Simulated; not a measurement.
Records of electronic-structure calculations.

```cif
data_ga3sicn3
_symmetry_space_group_name_H-M 'P3m1'
_symmetry_Int_Tables_number 156
_cell_length_a 3.2004
_cell_length_b 3.2004
_cell_length_c 10.4448
_cell_angle_alpha 90.000
_cell_angle_beta 90.000
_cell_angle_gamma 120.000
_cell_volume 92.65
loop_
_atom_site_label
_atom_site_type_symbol
_atom_site_symmetry_multiplicity
_atom_site_Wyckoff_symbol
_atom_site_fract_x
_atom_site_fract_y
_atom_site_fract_z
_atom_site_occupancy
C1 C 1 c 0.66667 0.33333 0.92988 1
Ga1 Ga 1 b 0.33333 0.66667 0.99418 1
Ga2 Ga 1 c 0.66667 0.33333 0.24468 1
Ga3 Ga 1 b 0.33333 0.66667 0.49572 1
N1 N 1 b 0.33333 0.66667 0.18966 1
N2 N 1 c 0.66667 0.33333 0.44074 1
N3 N 1 b 0.33333 0.66667 0.69305 1
Si1 Si 1 c 0.66667 0.33333 0.76208 1
_calc_subject 'Lattice dynamics of (GaN)3(SiC)1 [0001] superlattice, started as wurtzite'
_calc_method 'DFT PBE, scalar-relativistic, plane waves, PAW'
_calc_program 'unnamed code'
_calc_settings_of_one_run 'cutoff 420 eV, 12×12×4 k-mesh, Methfessel-Paxton occupations, smearing width 0.2 eV'
_calc_cost '1 run, 2.3 min in all on 8 threads of Arm Neoverse V2, shared host (the runs of this entry)'
_calc_notes 'The structure was built from a prototype and need not be the compound’s stable phase. With no gap, or one that is small against the smearing, the frequencies hang on the k mesh and the smearing, most of all near Kohn anomalies. The starting cell was built on a prototype and not taken from a measurement, so the phase need not exist. These are harmonic frequencies at zero temperature: anharmonic shifts, linewidths and thermal expansion are left out.'
_calc_space_group_within_0p01_a 'P3m1'
_calc_volume_per_atom '11.6 Å³'
_calc_electronic_character 'no gap on this mesh'
_calc_highest_optical_mode_at_the_zone_centre_no_lo_to_term '940 cm⁻¹'
_calc_lowest_optical_zone_centre_mode '102 cm⁻¹'
_calc_imaginary_modes_at_gamma_the_only_wavevector_solved 'none'
```

[Logs are printed without paths, hosts, clocks, repeated set-up lines and the standing remarks that a program may print on its own settings, such as how far it seeks lower states.]

[Hosts, paths, dates, database ids (printed as entryN), source tags and the programs' standing remarks are cut or masked in the printed files.]
